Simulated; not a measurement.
```xyz
5
Lattice="4.898 0.000 0.000 0.000 4.898 0.000 0.000 0.000 4.898" Properties=species:S:1:pos:R:3 pbc="T T T" subject="RbZnCl3 (model cell, started as cubic perovskite with Zn in the octahedra): phonons and vibrational spectra" method="DFT PBEsol, scalar-relativistic, plane waves, PAW; PAW set soft_1" program="unnamed code" settings_of_one_run="cutoff 420 eV, 8×8×8 k-mesh, 2×2×2 q-mesh, fixed occupations, PAW set soft 1" cost="6 runs, 6.1 min in all on 4 threads of Arm Neoverse V2, shared host (the runs of this entry)" notes="The structure was built from a prototype and need not be the compound’s stable phase. The program’s warnings: vibrations at or below zero. The PAW files were made for PBE and serve the other functionals too. The starting cell was built on a prototype and not taken from a measurement, so the phase need not exist. With the macroscopic field of the longitudinal modes the top of the zone-centre spectrum lies at 265 cm⁻¹, against 218 cm⁻¹ without it. These are harmonic frequencies at zero temperature: anharmonic shifts, linewidths and thermal expansion are left out." space_group_after_relaxation_within_0p01_a="Pm-3m" volume_per_atom="23.5 Å³" gap_on_the_k_mesh="1.49 eV" highest_optical_mode_at_the_zone_centre_no_lo_to_term="218 cm⁻¹" top_of_the_zone_centre_spectrum_with_the_field="265 cm⁻¹" lowest_optical_zone_centre_mode="54.1 cm⁻¹" mean_high_frequency_dielectric_constant="3.75" mean_static_dielectric_constant="23.7" largest_born_charge_third_of_the_trace="2.82 e" lowest_mode_on_the_q_mesh_acoustic_modes_at_gamma_apart="-0.5 cm⁻¹" highest_frequency_on_the_path_or_at_a_solved_wavevector="298 cm⁻¹" zero_point_energy_per_atom="21.0 meV" heat_capacity_at_300_k="24.2 J/(mol atoms K)" vibrational_entropy_at_300_k="44.3 J/(mol atoms K)" debye_temperature_second_moment="241 K" imaginary_modes_on_the_2x2x2_q_mesh="none"
Rb    0.000    0.000    0.000
Zn    2.449    2.449    2.449
Cl    2.449    2.449    0.000
Cl    2.449    0.000    2.449
Cl    0.000    2.449    2.449
```

[Logs are printed without paths, hosts, clocks, repeated set-up lines and the standing remarks that a program may print on its own settings, such as how far it seeks lower states.]

[Hosts, paths, dates, database ids (printed as entryN), source tags and the programs' standing remarks are cut or masked in the printed files.]
